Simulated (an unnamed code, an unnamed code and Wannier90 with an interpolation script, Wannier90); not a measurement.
# KMgH3 (Pm-3m): what limits a Wannier interpolation of GW, part 2 of 3

Aim: vary the Wannier model and the GW settings for KMgH3 (Pm-3m) and see what the interpolated bands lose.

Wannier90 4.0.3; maximally localised Wannier functions from the overlaps of LDA states (plane waves, PAW). Known limits of the many-body steps: not at the basis limit; coarse k mesh.

So far. Step 3 (Wannier model on 8×8×8, by Wannier90): Near the gap the model misses directly solved bands by 42.1 meV r.m.s. and by 199 meV at most in the window tested. This tests the starting bands, not the corrections carried with them.

## (4) Wannier model on 8×8×8, by the program's own minimiser

This step: maximally localised Wannier functions, LDA, plane waves, PAW.

File input.yaml:

```yaml
crystal:
  lattice:
    - [4.025, 0.0, 0.0]
    - [0.0, 4.025, 0.0]
    - [0.0, 0.0, 4.025]
  atoms:
    - { symbol: K, position: [0.0, 0.0, 0.0] }
    - { symbol: Mg, position: [0.5, 0.5, 0.5] }
    - { symbol: H, position: [0.0, 0.5, 0.5] }
    - { symbol: H, position: [0.5, 0.0, 0.5] }
    - { symbol: H, position: [0.5, 0.5, 0.0] }
kpoints:
  mp_grid: { grid: [4, 4, 4] }
hamiltonian:
  xc: lda
scf:
  occupations: { method: fixed }
  n_extra_bands: 34
output:
  wannier:
    kmesh: [8, 8, 8]
    projections:
      - { species: H, l: s, shell: 1 }
      - { species: K, l: s, shell: 4 }
      - { species: Mg, l: s, shell: 3 }
    minimise: true
    write_hr: true
    seedname: w
    conv_tol: 1.0e-06
    max_iter: 20000
    stability_check: false
    disentanglement:
      window: [-2.8, 28.93]
      frozen_window: [-2.8, 6.93]
      conv_tol: 1.0e-08
```

Launch:

```console
$ dft run input.yaml --threads 4 --pin off --max-ram 18432MiB --backend cpu --events-out ev --progress --plain --runs-dir out
```

Numbers of over 12 decimals in the logs are rounded to 6 here.

Log:

```text
scf.n_extra_bands = 34 over 11 filled bands (N_el = 22.0): the run solves 45 bands
Engine: dft, aarch64-unknown-linux-gnu
Pseudopotentials: kind: paw
Pseudopotential: K, paw, valence charge 9, recommended cutoff 420 eV (normal), K.paw
Pseudopotential: Mg, paw, valence charge 10, recommended cutoff 420 eV (normal), Mg.paw
Pseudopotential: H, paw, valence charge 1, recommended cutoff 420 eV (normal), H.paw
Functional definition: SPW92
  exchange = slater_x
  correlation = pw_c
Crystal: 5 atoms, lattice volume = 65.208 Å³
Basis set: ecut = 420 eV, 1309 PW (Γ)
Bands: 45, of which v1, the nominal top of the filled ones, is band 11 counted from 1 (10 counted from 0)
Symmetry: 48 space group operations
Space group: Pm-3m (ITA 221), of the structure as read, at distance tolerance 4.0e-5 Å
k-points: 10 of 64
Non-local potential: K, projectors of the file, l = 0: 3, l = 1: 2, l = 2: 2
Non-local potential: Mg, projectors of the file, l = 0: 3, l = 1: 2, l = 2: 1
Non-local potential: H, projectors of the file, l = 0: 2, l = 1: 1
PAW form: soft (Blöchl's): semilocal exchange-correlation on the pseudo side does not see the compensation charge
PAW frozen core: K, regenerated for the run's functional, and the local potential with it (the file was generated under x = pbe(κ = 0.804, μ = 0.219515), c = pbe(β = 0.066725))
PAW frozen core: Mg, regenerated for the run's functional, and the local potential with it (the file was generated under x = pbe(κ = 0.804, μ = 0.219515), c = pbe(β = 0.066725))
PAW one-centre angular grid: K, 110 points (default); XC on 64 Gauss nodes
PAW one-centre angular grid: Mg, 110 points (default); XC on 64 Gauss nodes
[...]
NSCF: frozen V_eff on 38 k-points
the Wannier pass solved 38 of the 512 points of its mesh, and has the states at the others by symmetry: states obtained by the crystal's operations at points that were solved too leave a residual of 6.71e-13 eV (read by the count's bands and the next), within 5.56e-6 eV
SCF converged after 6 iterations
Free energy (F): -3446.284725 eV
Harris-Foulkes:  -3446.284725 eV  (|F-HF|=5.17e-10)
Internal energy: -3446.284725 eV  (E = F + TS)
E sigma→0 (E₀):  -3446.284725 eV
Fermi energy:    2.974985 eV
--- Per-component energies (eV) ---
  E_band       = -474.808986
  E_kinetic    = 369.130162
  E_local      = -2262.697871  (includes V_loc(G=0)·N_el)
  E_nonlocal   = 115.226950
  E_hartree    = 799.844216
  E_xc         = -188.213344
  E_vxc        = -235.487976  (∫ρ·V_xc dr)
  E_paw        = -1015.103284  (= ΣΔE_a)
  E_vpaw       = -60.665636  (= ΣTr[D̂ρ^β])
  E_aug_tail   = -0.003154  (compensation charges beyond the density's cutoff)
  E_ewald      = -1264.876380
  E_core_change = 0.407979  (= ΣΔE_core)
  E_smearing   = -0.000000  (= −TS)
  E_closure    = -0.000000  (closes the sum)
  Σ components = -3446.284725   (vs F -3446.284725, Δ=0.00e0)
--- Band table (eV; the first three rows and the last of 10) ---
  k-point 0: bands = [... 7 lower, -9.4532, -2.6506, 2.4810, 2.4810, 8.4659, 8.4659, 8.4659, 10.8138, ... 30 higher]
  k-point 1: bands = [... 7 lower, -9.4424, -2.0673, 1.5448, 2.7071, 8.2559, 8.2559, 8.9244, 9.5187, ... 30 higher]
  k-point 2: bands = [... 7 lower, -9.4315, -0.9549, 0.1003, 2.9750, 8.0348, 8.0348, 8.5165, 10.2954, ... 30 higher]
  k-point 9: bands = [... 7 lower, -9.5975, 0.8149, 0.8149, 0.8149, 5.0317, 8.3310, 8.3310, 8.3310, ... 30 higher]
Wannier search: line search 1 of at most 20000: gauge-dependent spread (as the search counts it) 0.7510698 Å², largest recent change 2.1e-1 Å² against conv_tol 1.0e-6 Å², 0 stops escaped
```

Elapsed: 14 s, on 4 threads of Arm Neoverse V1, shared host; peak memory 1.2 GiB; 46 s of CPU time.

The column dr2 measures how far the density is from self-consistency, as an energy; F and HF (Harris–Foulkes) agree once it is small.

Numbers from this step:

```
gauge-invariant spread     : 14.53 Å²
diagonal spread            : 4.62e-19 Å²
off-diagonal spread        : 0.2436 Å²
total spread               : 14.77 Å²
least projectability       : 0.1004
localisation steps         : 43
disentanglement steps      : 186
r.m.s. interpolation error : 0.02927 eV
r.m.s. error near the gap  : 0.04209 eV
```

Near the gap the model misses directly solved bands by 42.1 meV r.m.s. and by 199 meV at most in the window tested. This tests the starting bands, not the corrections carried with them.

Frozen up to 3.96 eV; above it the model need not follow the bands. Electronic bands along the path, in eV, zero at the valence-band top; v1 is the highest filled band, c1 the lowest empty one:

```csv
point,v3,v2,v1,c1,c2
Γ,-5.63,-0.49,-0.49,9.44,14.07
halfway,-5.04,-1.43,-0.27,7.44,11.82
X,-3.93,-2.87,0.00,7.45,9.40
halfway,-3.62,-2.47,-0.92,5.52,7.10
M,-3.02,-1.99,-1.99,3.26,6.20
halfway,-4.54,-1.39,-0.97,5.34,9.67
Γ,-5.63,-0.49,-0.49,9.44,14.07
halfway,-4.10,-1.36,-1.36,3.43,8.42
R,-2.16,-2.16,-2.16,2.06,10.32
halfway,-3.29,-2.28,-1.33,3.94,6.03
X,-3.93,-2.87,0.00,7.45,9.40
jump to R,-2.16,-2.16,-2.16,2.06,10.32
halfway,-2.65,-2.07,-2.07,3.51,5.96
M,-3.02,-1.99,-1.99,3.26,6.20
```

The same for Kohn-Sham, solved directly:

```csv
point,v3,v2,v1,c1,c2
Γ,-5.63,-0.49,-0.49,5.49,5.49
X,-3.93,-2.87,0.00,5.06,5.06
M,-3.02,-1.99,-1.99,3.26,6.01
Γ,-5.63,-0.49,-0.49,5.49,5.49
R,-2.16,-2.16,-2.16,2.06,5.36
X,-3.93,-2.87,0.00,5.06,5.06
R,-2.16,-2.16,-2.16,2.06,5.36
M,-3.02,-1.99,-1.99,3.26,6.01
```

The first set of electronic bands as a text plot (rows in eV, shown from -5.6 to 4.7 only):

```
    4.5 |           +     +
    4.0 |            +                              +
    3.6 |             +  +             ++++                  ++
    3.2 |              ++                  +       +        +  ++
    2.8 |                                   +    ++        +
    2.3 |                                    +  +         +
    1.9 |                                     ++
    1.5 |
    1.0 |
    0.6 |
    0.2 |      **                                        *
   -0.3 | *****  **                                    **
   -0.7 |***       *          *********               *
   -1.1 |           *      *****       *             *
   -1.5 |   *        **  *****          ***        **
   -2.0 |    **       *****                *********      *******
   -2.4 |          ***                       *  **  ***   ***
   -2.8 |      ****    *                    *     **   ***   ****
   -3.3 |            ** **                 *        *
   -3.7 |         ***     *              **          ****
   -4.1 |      ***         **           *                *
   -4.6 |     *              *         *
   -5.0 |   **                *      **
   -5.4 |***                   ******
         Γ      X      M          Γ            R        X|R     M
```

## (5) Wannier model on 4×4×4, by Wannier90

This step: maximally localised Wannier functions from the overlaps of LDA states (plane waves, PAW).

File w.win:

```
num_iter = 1200
conv_tol = 1.0e-8
conv_window = 5
dis_num_iter = 4000
dis_conv_tol = 1.0e-8
dis_mix_ratio = 0.7
write_hr = true
use_ws_distance = false
num_print_cycles = 50
! dft wannier90 interface
! projections by site (counted from 0) and shell: 2 1S, 3 1S, 4 1S, 0 4S, 1 3S
! states of the run's bands (counted from 1): 1-40
num_bands = 40
num_wann  = 5
dis_win_min = -2.8
dis_win_max = 28.93
dis_froz_min = -2.8
dis_froz_max = 6.93
guiding_centres = true

begin unit_cell_cart
Ang
                    4.025                      0.0                      0.0
                      0.0                    4.025                      0.0
                      0.0                      0.0                    4.025
end unit_cell_cart

begin atoms_frac
K                        0.0                      0.0                      0.0
Mg                       0.5                      0.5                      0.5
H                        0.0                      0.5                      0.5
H                        0.5                      0.0                      0.5
H                        0.5                      0.5                      0.0
end atoms_frac

mp_grid = 4 4 4

[... the mesh's points ...]
```

Launch:

```console
$ OMP_NUM_THREADS=1 mpirun -n 4 wannier90.x w > wannier90.x.log
```

Log:

```text
[banner, memory and clock lines left out]
TEM
                                    ------

                              Lattice Vectors (Ang)
                    a_1     4.025000   0.000000   0.000000
                    a_2     0.000000   4.025000   0.000000
                    a_3     0.000000   0.000000   4.025000

                   Unit Cell Volume:      65.20752  (Ang^3)

                        Reciprocal-Space Vectors (Ang^-1)
                    b_1     1.561040   0.000000   0.000000
                    b_2     0.000000   1.561040   0.000000
                    b_3     0.000000   0.000000   1.561040

 *----------------------------------------------------------------------------*
 |   Site       Fractional Coordinate          Cartesian Coordinate (Ang)     |
 +----------------------------------------------------------------------------+
 | k    1   0.00000   0.00000   0.00000   |    0.00000   0.00000   0.00000    |
 | mg   1   0.50000   0.50000   0.50000   |    2.01250   2.01250   2.01250    |
 | h    1   0.00000   0.50000   0.50000   |    0.00000   2.01250   2.01250    |
 | h    2   0.50000   0.00000   0.50000   |    2.01250   0.00000   2.01250    |
 | h    3   0.50000   0.50000   0.00000   |    2.01250   2.01250   0.00000    |
 *----------------------------------------------------------------------------*
                                ------------
                                K-POINT GRID
                                ------------

             Grid size =  4 x  4 x  4      Total points =   64

 *---------------------------------- MAIN ------------------------------------*
 |  Number of Wannier Functions               :                 5             |
 |  Number of Objective Wannier Functions     :                 5             |
[...]
Sum of centres and spreads (  6.037500,  6.037500,  6.037500 )    12.11133568

      1    -0.353E+00     0.6427004283       12.1113356837       0.26  <-- CONV
        O_D=      0.0000000 O_OD=      0.7716939 O_TOT=     12.1113357 <-- SPRD
 Delta: O_D= -0.5973245E-21 O_OD= -0.3527079E+00 O_TOT= -0.3527079E+00 <-- DLTA

             <<<     Delta < 1.000E-08  over  5 iterations     >>>
             <<< Wannierisation convergence criteria satisfied >>>

 Final State
[...]
WF centre and spread    4  ( -0.000000,  0.000000,  0.000000 )     3.60986399
  WF centre and spread    5  (  2.012500,  2.012500,  2.012500 )     3.75538562
  Sum of centres and spreads (  6.037500,  6.037500,  6.037500 )    11.76758959

         Spreads (Ang^2)       Omega I      =    11.339641787
        ================       Omega D      =     0.000000000
                               Omega OD     =     0.427947801
    Final Spread (Ang^2)       Omega Total  =    11.767589587

 Writing checkpoint file w.chk... done

 *---------------------------------------------------------------------------*
 |                               PLOTTING                                    |
 *---------------------------------------------------------------------------*

 All done: wannier90 exiting
```

Hardware: 4 MPI ranks.

Numbers from this step:

```
gauge-invariant spread     : 11.34 Å²
diagonal spread            : 0 Å²
off-diagonal spread        : 0.4279 Å²
total spread               : 11.77 Å²
disentanglement steps      : 86
r.m.s. interpolation error : 0.2296 eV
r.m.s. error near the gap  : 0.3292 eV
```

Near the gap the model misses directly solved bands by 329.2 meV r.m.s. and by 1464 meV at most in the window tested. This tests the starting bands, not the corrections carried with them.

Frozen up to 3.96 eV; above it the model need not follow the bands. The electronic bands at the labelled points (eV, zero at the valence-band top; v1 is the highest filled band, c1 the lowest empty one):

```csv
point,v3,v2,v1,c1,c2
Γ,-5.63,-0.49,-0.49,9.44,14.07
halfway,-5.04,-1.43,-0.27,8.07,11.84
X,-3.93,-2.87,0.00,7.97,9.66
halfway,-3.62,-2.47,-0.92,6.89,7.06
M,-3.02,-1.99,-1.99,3.26,6.39
halfway,-4.54,-1.39,-0.97,6.26,9.91
Γ,-5.63,-0.49,-0.49,9.44,14.07
halfway,-4.10,-1.36,-1.36,3.43,9.05
R,-2.16,-2.16,-2.16,2.06,10.32
halfway,-3.29,-2.28,-1.33,3.94,7.56
X,-3.93,-2.87,0.00,7.97,9.66
jump to R,-2.16,-2.16,-2.16,2.06,10.32
halfway,-2.65,-2.07,-2.07,3.51,7.85
M,-3.02,-1.99,-1.99,3.26,6.39
```

The same for Kohn-Sham, solved directly:

```csv
point,v3,v2,v1,c1,c2
Γ,-5.63,-0.49,-0.49,5.49,5.49
X,-3.93,-2.87,0.00,5.06,5.06
M,-3.02,-1.99,-1.99,3.26,6.01
Γ,-5.63,-0.49,-0.49,5.49,5.49
R,-2.16,-2.16,-2.16,2.06,5.36
X,-3.93,-2.87,0.00,5.06,5.06
R,-2.16,-2.16,-2.16,2.06,5.36
M,-3.02,-1.99,-1.99,3.26,6.01
```

The first set of electronic bands as a text plot (rows in eV, shown from -5.6 to 5.4 only):

```
    5.2 |            +                 +             +        +
    4.7 |                +
    4.3 |             +                                        +
    3.8 |               +                           +
    3.3 |              +                +                    +  +
    2.9 |                                          +        +
    2.4 |                                ++++    ++        +
    2.0 |                                    ++++         +
    1.5 |
    1.0 |
    0.6 |
    0.1 |      ***                                      **
   -0.3 |******   *            *****                   *
   -0.8 | **       *         ****   ***              **
   -1.3 |   *       *      ****        **           *
   -1.7 |    *       **  ****            ***      **
   -2.2 |     *     *****                   *********     *******
   -2.6 |      * ***                        *     *  ****   **
   -3.1 |       *    *****                 *       **    *    ***
   -3.6 |          **     *              **          **
   -4.0 |      ****        **           *              ***
   -4.5 |     *              *         *
   -4.9 |   **                *      **
   -5.4 |***                   ******
         Γ      X      M          Γ            R        X|R     M
```

## (6) A faulty Wannier input

Changes to w.win since step 5:

```diff
@@ -17,3 +17,3 @@
 dis_froz_min = -2.8
-dis_froz_max = 6.93
+dis_froz_max = 28.43
 guiding_centres = true
```

Log:

```text
[banner, memory and clock lines left out]
TEM
                                    ------

                              Lattice Vectors (Ang)
                    a_1     4.025000   0.000000   0.000000
                    a_2     0.000000   4.025000   0.000000
                    a_3     0.000000   0.000000   4.025000

                   Unit Cell Volume:      65.20752  (Ang^3)

                        Reciprocal-Space Vectors (Ang^-1)
                    b_1     1.561040   0.000000   0.000000
                    b_2     0.000000   1.561040   0.000000
                    b_3     0.000000   0.000000   1.561040

 *----------------------------------------------------------------------------*
 |   Site       Fractional Coordinate          Cartesian Coordinate (Ang)     |
 +----------------------------------------------------------------------------+
 | k    1   0.00000   0.00000   0.00000   |    0.00000   0.00000   0.00000    |
 | mg   1   0.50000   0.50000   0.50000   |    2.01250   2.01250   2.01250    |
 | h    1   0.00000   0.50000   0.50000   |    0.00000   2.01250   2.01250    |
 | h    2   0.50000   0.00000   0.50000   |    2.01250   0.00000   2.01250    |
 | h    3   0.50000   0.50000   0.00000   |    2.01250   2.01250   0.00000    |
 *----------------------------------------------------------------------------*
                                ------------
                                K-POINT GRID
                                ------------

             Grid size =  4 x  4 x  4      Total points =   64

 *---------------------------------- MAIN ------------------------------------*
 |  Number of Wannier Functions               :                 5             |
 |  Number of Objective Wannier Functions     :                 5             |
[...]
|             3         0.390260    0.000000    0.000000     3.282933        |
 |             4         0.000000    0.000000   -0.390260     3.282933        |
 |             5         0.000000   -0.390260    0.000000     3.282933        |
 |             6        -0.390260    0.000000    0.000000     3.282933        |
[...]
|                           b_k Directions (Ang^-1)                          |
 |                           -----------------------                          |
 |            No.           x           y           z                         |
 |            ---        --------------------------------                     |
 |             1         0.000000    0.000000    0.390260                     |
 |             2         0.000000    0.390260    0.000000                     |
 |             3         0.390260    0.000000    0.000000                     |
[...]
Starting a new Wannier90 calculation ...

 Reading overlaps from w.mmn    : dft wannier90 interface

 Reading projections from w.amn : dft wannier90 interface

 *------------------------------- DISENTANGLE --------------------------------*
 +----------------------------------------------------------------------------+
 |                              Energy  Windows                               |
 |                              ---------------                               |
 |                   Outer:   -2.80000  to   28.93000  (eV)                   |
 |                   Inner:   -2.80000  to   28.43000  (eV)                   |
 +----------------------------------------------------------------------------+
 ERROR AT K-POINT    1 THERE ARE 25 BANDS INSIDE THE INNER WINDOW AND ONLY 5 TARGET BANDS
BANDS: (eV)  -2.65058    2.48101    2.48101    8.46586    8.46586    8.46586   10.81380   10.81380   11.69778   11.69778
  11.69778   12.41958   16.62359   16.62359   16.62359   17.04860   19.09456   19.09456   19.09456   19.19999
  19.19999   19.19999   21.90600   21.90600   25.33326
 Exiting.......
 dis_windows: More states in the frozen window than target WFs
 (rank: 0)
```

Hardware: 4 MPI ranks.

The run stopped with an error.

The program's words: ERROR AT K-POINT    1 THERE ARE 25 BANDS INSIDE THE INNER WINDOW AND ONLY 5 TARGET BANDS dis_windows: More states in the frozen window than target WFs thus causing the job to be terminated. The first process to do so was:

The fault put into this input: a frozen window with more states than functions.

[end of part 2 of 3]

[Paths, hosts, dates, memory and timing lines, banners, echoed tables and standing remarks are left out of the program output.]

[Logs are printed without paths, hosts, clocks, repeated set-up lines and the standing remarks that a program may print on its own settings, such as how far it seeks lower states.]

[Runs of the session that timed out or met a known fault of the program may be left out.]

[Hosts, paths, dates, database ids (printed as entryN), source tags and the programs' standing remarks are cut or masked in the printed files.]
